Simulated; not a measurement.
# 1T-HgF2 monolayer in a perpendicular field, part 2 of 2

Aim: how the 1T-HgF2 monolayer screens a field along its normal, and what the field does to its bands. A positive field points along +c.

Plane-wave DFT, PBE-D3(BJ), built-in PAW (set soft_1); PAW set soft_1.

So far, gap on the k-mesh (eV): step 2 (relaxing the slab) 1.85.

### Step 3. Single point, field 0

A sawtooth potential applies the field, turning back in the middle of the vacuum. With the dipole correction the typed value is the field outside the slab. The induced dipole is small, so the SCF threshold is tight.

The cell differs from the one that the last finished run ended in (c 35.393 → 20.022 Å).

Contents of input.yaml:

```yaml
crystal:
  lattice:
    - [3.6696176178, 0.0, 0.0]
    - [-1.8348088089, 3.1779820792, 0.0]
    - [0.0, 0.0, 20.0218265088]
  atoms:
    - { symbol: F, position: [0.6666666667, 0.3333333333, 0.4495094389] }
    - { symbol: Hg, position: [0.0, 0.0, 0.5] }
    - { symbol: F, position: [0.3333333333, 0.6666666667, 0.5504905611] }
kpoints:
  mp_grid: { grid: [18, 18, 1] }
  band_path:
    path: [[0, 0, 0], [0.5, 0, 0], [0.33333333, 0.33333333, 0], [0, 0, 0]]
    npoints: 16
hamiltonian:
  xc: pbe
  dispersion: d3bj
  pseudopotentials: { kind: paw, paw: { folder: soft_1 } }
scf:
  occupations: { method: fermi_dirac, width: 0.02585 }
  convergence: { dr2_threshold: 1.0e-10 }
efield:
  axis: 3
  dipole_correction: true
  ramp_position: 0.97
  ramp_width: 0.06
  amplitude: 0
output:
  dos: { projected: true, e_range: [-6, 5] }
  write_potential: true
  write_density: true
  volumetric_format: npy
  elf: true
```

On the command line:

```
dft run input.yaml --threads 2 --pin off --max-ram 3072MiB --backend cpu --events-out ev --progress --plain --runs-dir out
```

Numbers of over 12 decimals in the logs are rounded to 6 here.

The log of the run:

```text
[...]
Crystal: 3 atoms, lattice volume = 233.494 Å³
Basis set: ecut = 420 eV, 4543 PW (Γ)
Bands: 21, of which v1, the nominal top of the filled ones, is band 17 counted from 1 (16 counted from 0)
Symmetry: 6 space group operations
k-points: 37 of 324 (time reversal used)
[...]
SCF iter   1: F=—  HF=-15432.958077 eV  |F-HF|=—  |Δ(HF+E_count)|=         —  Δρ=5.18e-2  dr2=6.52e0  ethr=3.10e-3  p=0.000 e·Å  D=6.22e-14 V/Å  ΔV_dip=-0.00 eV  dr2_dipole=8.77e-11  V_vac-E_F(+/−)=7.15/7.15 eV  ⟨swp⟩=6.7  Hψ=3767  notcnv=0
efield: sawtooth ramp at fractional position 0.9700 (set: `efield.ramp_position`, or a place that a band, a saddle search or an elastic batch's reference lends), width 0.0600; the density the first Hamiltonian is built on has a dipole p = 0.000 e·Å; the dipole correction subtracts the counter field D = 6.22e-14 V/Å, which shifts the + side's vacuum level by -0.00 eV against the − side's; the planar-averaged density in the ramp window peaks in size at 3.5e-6 e/Å³
[...]
SCF iter   2: F=—  HF=-15431.365364 eV  |F-HF|=—  |Δ(HF+E_count)|=    1.59e0  Δρ=3.45e-2  dr2=1.20e0  ethr=3.10e-3  p=-0.000 e·Å  D=-3.41e-6 V/Å  ΔV_dip=0.00 eV  dr2_dipole=3.65e-10  V_vac-E_F(+/−)=6.63/6.63 eV  ⟨swp⟩=3.0  Hψ=1964  notcnv=0
[...]
SCF iter  11: F=-15431.026743 eV  HF=-15431.026743 eV  |F-HF|=1.09e-11  |Δ(HF+E_count)|=  2.55e-11  Δρ=5.45e-8  dr2=6.53e-12  ethr=1.00e-12  p=-0.000 e·Å  D=-2.80e-7 V/Å  ΔV_dip=0.00 eV  dr2_dipole=3.62e-13  V_vac-E_F(+/−)=7.22/7.22 eV  ⟨swp⟩=2.5  Hψ=1642  notcnv=0
SCF 1 converged in 11 iterations: F = -15431.026743 eV  dr2 = 6.53e-12
[...]
NSCF: frozen V_eff on 49 k-points
efield: sawtooth ramp at fractional position 0.9700 (kept from the solve that this one continues, or follows in the run), width 0.0600; the density the first Hamiltonian is built on has a dipole p = -0.000 e·Å; the dipole correction subtracts the counter field D = -2.80e-7 V/Å, which shifts the + side's vacuum level by +0.00 eV against the − side's; the planar-averaged density in the ramp window peaks in size at 2.3e-6 e/Å³
[...]
SCF converged after 11 iterations
Free energy (F): -15431.026743 eV
[...]
Internal energy: -15431.026743 eV  (E = F + TS)
E sigma→0 (E₀):  -15431.026743 eV
Fermi energy:    -4.437898 eV
Dipole field:    D = 0.000000 V/Å  (p = 0.000001 e·Å, saw-weighted, corrected)
Work function:   Φ+ = 7.2225 eV   Φ− = 7.2226 eV
Levels:          The Fermi level and band energies are counted from a zero that moves with the ramp; work functions are not
[...]
--- Band table (eV; the first three rows and the last of 37) ---
  k-point 0: bands = [... 13 lower, -7.2916, -6.9263, -5.3902, -5.3902, -3.5384, 1.0571, 2.5363, 3.1092]
  k-point 1: bands = [... 13 lower, -7.1379, -6.9112, -5.4372, -5.4025, -3.4625, 1.1170, 2.5789, 3.1580]
  k-point 2: bands = [... 13 lower, -7.0212, -6.8713, -5.5691, -5.4359, -3.2439, 1.2903, 2.7057, 3.3035]
  k-point 36: bands = [... 13 lower, -7.3483, -7.3483, -6.0065, -6.0065, -0.5172, 4.3510, 4.5776, 4.5776]
```

The job ended after 14 s (2 threads of Arm Neoverse V1, shared host; peak memory 0.5 GiB).

Numbers from this step:

| Item | Value |
| --- | --- |
| dipole along the normal | 6.05e-7 e·Å |
| gap along the path | 1.852 eV |
| smallest direct gap along the path | 1.852 eV |
| ionisation energy, upper face | 8.175 eV |
| electron affinity, upper face | 6.323 eV |
| gap, the smaller of path and mesh | 1.852 eV |

Running mean over a fixed 2.5 Å (it still follows the layers) of the planar mean; the ramp of the sawtooth is left out. The electron's electrostatic potential energy less the Fermi level by z:

```tsv
z (Å)	electron's electrostatic potential energy less the Fermi level (eV)
2.82	7.22
3.26	7.22
3.56	7.22
4.00	7.22
4.30	7.22
4.75	7.22
5.19	7.22
5.49	7.22
5.93	7.22
6.38	7.21
6.67	7.19
7.12	7.06
7.42	6.62
7.86	5.21
8.31	3.09
8.60	1.49
9.05	-1.02
9.49	-3.20
9.79	-4.17
10.23	-4.17
10.53	-3.20
10.97	-1.02
11.42	1.49
11.72	3.09
12.16	5.21
12.61	6.62
12.90	7.06
13.35	7.19
13.64	7.21
14.09	7.22
14.53	7.22
14.83	7.22
15.28	7.22
15.72	7.22
16.02	7.22
16.46	7.22
16.76	7.22
17.20	7.22
```

The density of states has structure finer than the step of the table below, so its rows give means over 0.25 eV, whole bins alone (the curve runs from -6 to 2.88 eV). Peaks (eV: height): -5.590: 13.2, -4.620: 18.3, -4.400: 17.8, -3.020: 11.8, -2.360: 15.8, -1.670: 34.0, -1.120: 15.0.

Density of states against energy, zero at the Fermi level of the run, which the smearing sets inside the gap; means over each step:

```tsv
energy (eV)	density of states (states/eV a cell)
-5.75	7.07
-5.50	7.46
-5.25	3.75
-5.00	4.07
-4.75	7.12
-4.50	9.68
-4.25	1.81
-4.00	1.97
-3.75	3.51
-3.50	2.12
-3.25	3.92
-3.00	6.38
-2.75	4.37
-2.50	5.37
-2.25	1.63
-2.00	0
-1.75	4.92
-1.50	2.66
-1.25	5.19
-1.00	2.82
-0.75	0
-0.50	0
-0.25	0
0.00	0
0.25	0
0.50	0
0.75	0
1.00	0.261
1.25	0.324
1.50	0.349
1.75	0.381
2.00	0.415
2.25	0.459
2.50	0.511
2.75	0.582
```

Projected DOS per atom over height of the atomic layer and energy from the Fermi level. Layers: F Hg F from below.

Ten even steps from '_' (0.00 states/eV) to '@' (6.95 states/eV), each cell a mean:
```
______
______
______
______
______
______
______
______
______
......
......
::..::
______
--__--
--..--
..__..
..::..
__..__
__@@__
__==__
..++..
..++..
```
Columns: height of the atomic layer (Å) from 9 to 11.0; rows upwards: energy from the Fermi level (eV) from -5.96 to 2.86.

The electronic bands at the labelled points (eV, zero at the Fermi level of the run, which the smearing sets inside the gap):

```tsv
point	band 14	band 15	band 16	band 17	band 18	band 19	band 20	band 21
Γ	-2.85	-2.49	-0.95	-0.95	0.90	5.50	6.97	7.55
halfway	-2.69	-2.35	-1.59	-1.10	2.17	6.54	7.79	8.39
M	-3.50	-2.67	-1.66	-1.10	3.62	7.27	8.39	10.05
halfway	-3.01	-2.73	-1.66	-1.31	3.76	7.79	8.55	10.20
K	-2.91	-2.91	-1.57	-1.57	3.92	8.79	9.02	9.02
halfway	-2.75	-2.36	-1.63	-1.22	2.50	6.85	8.01	8.63
Γ	-2.85	-2.49	-0.95	-0.95	0.90	5.50	6.97	7.55
```

Electrostatic potential energy in the ca plane at fractional y = 0.000, with atoms of Hg within 0.2 Å of it. With pseudopotentials it is smooth inside the atoms' cores, unlike the true potential.

Ten even steps from '0' (-35 eV) to '9' (3 eV), each cell a mean:
```
99999999999999999999730000489999999999999999
99999999999999999999861002689999999999999999
99999999999999999999986557899999999999999999
99999999999999999999998888999999999999999999
99999999999999999999999999999999999999999999
99999999999999999999999999999999999999999999
99999999999999999999988778999999999999999999
99999999999999999999874124799999999999999999
99999999999999999999840000589999999999999999
99999999999999999999720000489999999999999999
```
Columns run along c (16.0 Å, from fractional 0.08 to 0.87 of the cell; values clipped at the 3rd and 97th percentile), rows up along a (3.7 Å). Atoms in or near the plane, at fractional coordinates: Hg at (0.50, 0.00).

ELF in the ca plane at fractional y = 0.000, with atoms of Hg within 0.2 Å of it. It is the smooth field of the valence electrons, not physical close to the nuclei.

Ten even steps from '0' (0.00) to '9' (0.69), each cell a mean:
```
00000000000000000001357887521000000000000000
00000000000000000000146665310000000000000000
00000000000000000000112432110000000000000000
00000000000000000012221111222100000000000000
00000000000000000023441002443100000000000000
00000000000000000013431001332100000000000000
00000000000000000001111221111000000000000000
00000000000000000000124554210000000000000000
00000000000000000001256776420000000000000000
00000000000000000001367997531000000000000000
```
Columns run along c (16.0 Å, from fractional 0.08 to 0.87 of the cell), rows up along a (3.7 Å). Atoms in or near the plane, at fractional coordinates: Hg at (0.50, 0.00).

Valence density in the ca plane at fractional y = 0.000, with atoms of Hg within 0.2 Å of it. It is the smooth field of the valence electrons, not physical close to the nuclei.

Ten steps, logarithmic in the rise over the least value, from '0' (0 e/Å³) to '9' (15 e/Å³), each cell a mean:
```
00000000000000000000258997410000000000000000
00000000000000000000136775210000000000000000
00000000000000000000113432100000000000000000
00000000000000000000111111110000000000000000
00000000000000000000111111110000000000000000
00000000000000000000111111110000000000000000
00000000000000000000112222100000000000000000
00000000000000000000124554200000000000000000
00000000000000000000147886310000000000000000
00000000000000000000258998410000000000000000
```
Columns run along c (16.0 Å, from fractional 0.08 to 0.87 of the cell), rows up along a (3.7 Å). Atoms in or near the plane, at fractional coordinates: Hg at (0.50, 0.00).

The gap is 1.85 eV, with the valence edge 8.17 eV and the conduction edge 6.32 eV under the upper vacuum level. Spin-orbit coupling, left out in this run, matters for the bands of elements this heavy.

### Step 4. Atoms held, field 0.1 V/Å

input.yaml: that of step 3 with these lines changed.

```diff
@@ -24,7 +24,6 @@
   dipole_correction: true
-  ramp_position: 0.97
-  ramp_width: 0.06
-  amplitude: 0
+  ramp_position: 0.9136
+  ramp_width: 0.1728
+  amplitude: 0.1
 output:
-  dos: { projected: true, e_range: [-6, 5] }
   write_potential: true
@@ -32,2 +31 @@
   volumetric_format: npy
-  elf: true
```

The log of the run:

```text
[...]
Crystal: 3 atoms, lattice volume = 233.494 Å³
Basis set: ecut = 420 eV, 4543 PW (Γ)
Bands: 21, of which v1, the nominal top of the filled ones, is band 17 counted from 1 (16 counted from 0)
Symmetry: 6 space group operations
k-points: 37 of 324 (time reversal used)
[...]
--- Band table (eV; the first three rows and the last of 37) ---
  k-point 0: bands = [... 13 lower, -7.2919, -6.9261, -5.3902, -5.3902, -3.5388, 1.0480, 2.3504, 3.0564]
  k-point 1: bands = [... 13 lower, -7.1388, -6.9108, -5.4373, -5.4026, -3.4629, 1.1077, 2.3953, 3.0964]
  k-point 2: bands = [... 13 lower, -7.0227, -6.8704, -5.5692, -5.4359, -3.2443, 1.2802, 2.5293, 3.2153]
  k-point 36: bands = [... 13 lower, -7.3533, -7.3441, -6.0100, -6.0031, -0.5175, 4.3484, 4.5643, 4.5881]
[key lines of the parts left out:]
SCF converged after 11 iterations
Free energy (F): -15431.027551 eV
Fermi energy:    -4.438137 eV
Dipole field:    D = 0.012523 V/Å  (p = 0.016160 e·Å, saw-weighted, corrected)
```

The job ended after 14 s (2 threads; peak memory 0.48 GiB).

The dipole is 0.0162 e·Å, and the gap 1.851 eV.

### Step 5. Single point, field -0.1 V/Å

input.yaml: that of step 4 with these lines changed.

```diff
@@ -26,3 +26,3 @@
   ramp_width: 0.1728
-  amplitude: 0.1
+  amplitude: -0.1
 output:
```

The log of the run:

```text
[...]
Crystal: 3 atoms, lattice volume = 233.494 Å³
Basis set: ecut = 420 eV, 4543 PW (Γ)
Bands: 21, of which v1, the nominal top of the filled ones, is band 17 counted from 1 (16 counted from 0)
Symmetry: 6 space group operations
k-points: 37 of 324 (time reversal used)
[...]
--- Band table (eV; the first three rows and the last of 37) ---
  k-point 0: bands = [... 13 lower, -7.2919, -6.9261, -5.3902, -5.3902, -3.5388, 1.0480, 2.3504, 3.0564]
  k-point 1: bands = [... 13 lower, -7.1388, -6.9108, -5.4373, -5.4026, -3.4629, 1.1077, 2.3953, 3.0964]
  k-point 2: bands = [... 13 lower, -7.0227, -6.8704, -5.5692, -5.4359, -3.2443, 1.2802, 2.5293, 3.2153]
  k-point 36: bands = [... 13 lower, -7.3533, -7.3441, -6.0100, -6.0031, -0.5175, 4.3484, 4.5643, 4.5881]
[key lines of the parts left out:]
SCF converged after 11 iterations
Free energy (F): -15431.027551 eV
Fermi energy:    -4.438137 eV
Dipole field:    D = -0.012523 V/Å  (p = -0.016160 e·Å, saw-weighted, corrected)
```

Elapsed: 14 s, on 2 threads; peak memory 0.48 GiB; 27 s of CPU time.

The dipole is -0.0162 e·Å, and the gap 1.851 eV.

### Step 6. Response, atoms held

This step: plane-wave DFT, PBE-D3(BJ), built-in PAW (set soft_1); response to a field along the normal, atoms held; PAW set soft_1.

The dipoles give the slope, and the difference of two potentials shows where the field is screened.

Numbers from this step:

```yaml
equivalent_conductor_thickness_p_eps_0ae: 2.507 Å
distance_between_the_outer_atoms: 2.022 Å
```

The dipole of the cell by applied field:

```tsv
applied field (V/Å)	dipole of the cell (e·Å)
-0.1000	-0.0162
0.0000	6.1e-7
0.1000	0.0162
```

Local field over the applied field, running mean. From the potentials at -0.1 and 0.1 V/Å; running mean over 2.5 Å. Local field over applied field against z:

z (Å), local field over applied field and a bar from the least value:
```
     4.00      1.000 ##############################
     4.30      1.000 ##############################
     4.60      1.000 ##############################
     5.04      1.000 ##############################
     5.34      0.999 ##############################
     5.64      0.998 ##############################
     5.93      0.997 ##############################
     6.23      0.993 ##############################
     6.67      0.977 #############################
     6.97      0.955 ############################
     7.27      0.916 ###########################
     7.56      0.859 ########################
     7.86      0.788 #####################
     8.16      0.701 ##################
     8.60      0.557 ############
     8.90      0.464 ########
     9.20      0.377 #####
     9.49      0.306 ##
     9.79      0.265 
    10.23      0.265 
    10.53      0.306 ##
    10.83      0.377 #####
    11.12      0.464 ########
    11.42      0.557 ############
    11.86      0.701 ##################
    12.16      0.788 #####################
    12.46      0.859 ########################
    12.75      0.916 ###########################
    13.05      0.955 ############################
    13.35      0.977 #############################
    13.79      0.993 ##############################
    14.09      0.997 ##############################
    14.39      0.998 ##############################
    14.68      0.999 ##############################
    14.98      1.000 ##############################
    15.42      1.000 ##############################
    15.72      1.000 ##############################
    16.02      1.000 ##############################
```

The induced electron density oscillates, so the rows of the table below give means over windows of 0.5 Å about each position, cut where the curve ends. Its maxima inside the range that stand out by 2 % of the span (Å: e/Å³ per V/Å): 8.45: 0.00311, 9.20: 0.00296, 10.23: 6.5e-5, 11.12: -0.00195. Its minima: 8.90: 0.00195, 9.79: -6.5e-5, 10.83: -0.00296, 11.57: -0.00311.

Electrons, planar mean, per unit field. The induced electron density by z; means over each step:

```tsv
z (Å)	induced electron density (e/Å³ per V/Å)
4.5	2.0e-7
5.0	9.0e-7
5.5	3.7e-6
6.0	1.5e-5
6.5	6.1e-5
7.0	2.2e-4
7.5	7.2e-4
8.0	0.00193
8.5	0.00281
9.0	0.00239
9.5	0.00110
10.0	1.7e-6
10.5	-9.9e-4
11.0	-0.00241
11.5	-0.00278
12.0	-0.00199
12.5	-7.6e-4
13.0	-2.3e-4
13.5	-6.4e-5
14.0	-1.7e-5
14.5	-3.9e-6
15.0	-9.5e-7
15.5	-2.2e-7
```

The smaller of the gaps on the path and on the k-mesh, counted as 0 under 0.03 eV. The gap stays at 1.85 eV for applied field from -0.1 to 0.1 V/Å.

By hand: between -0.1 and 0.1 V/Å the dipole changes by 0.03232 e·Å, a slope of 0.1616 e·Å²/V. A perfect conductor of thickness t has p = ε₀AEt, so t = 180.95 × 0.1616 / 11.662 = 2.51 Å (e/ε₀ = 180.95 V·Å, A in Å²).

The induced dipole is that of a conductor 2.51 Å thick.

### Step 7. Outcome

| Item | Value |
| --- | --- |
| gap without field | 1.85 eV |
| ionisation energy, upper face | 8.17 eV |
| electron affinity, upper face | 6.32 eV |
| equivalent conductor thickness, atoms held | 2.51 Å |

In words: The induced dipole equals that of a perfect conductor 2.51 Å thick, while the outer atoms lie 2.02 Å apart; an out-of-plane ε follows only once a thickness t is chosen, by 1 − 1/ε = 2.51 Å / t. The gap stays within 0.01 eV of 1.85 eV over the fields run, up to 0.1 V/Å in size. Semilocal functionals give gaps that are too small, and excitons are not included. Spin-orbit coupling is left out, which matters for the bands of elements this heavy.

[Logs are printed without paths, hosts, clocks, repeated set-up lines and the standing remarks that a program may print on its own settings, such as how far it seeks lower states.]

[Hosts, paths, dates, database ids (printed as entryN), source tags and the programs' standing remarks are cut or masked in the printed files.]

[Maps of the electrostatic potential energy from the program leave out the sawtooth potential of an applied field or a dipole correction, so their vacuum need not be flat; planar profiles and work functions include it.]
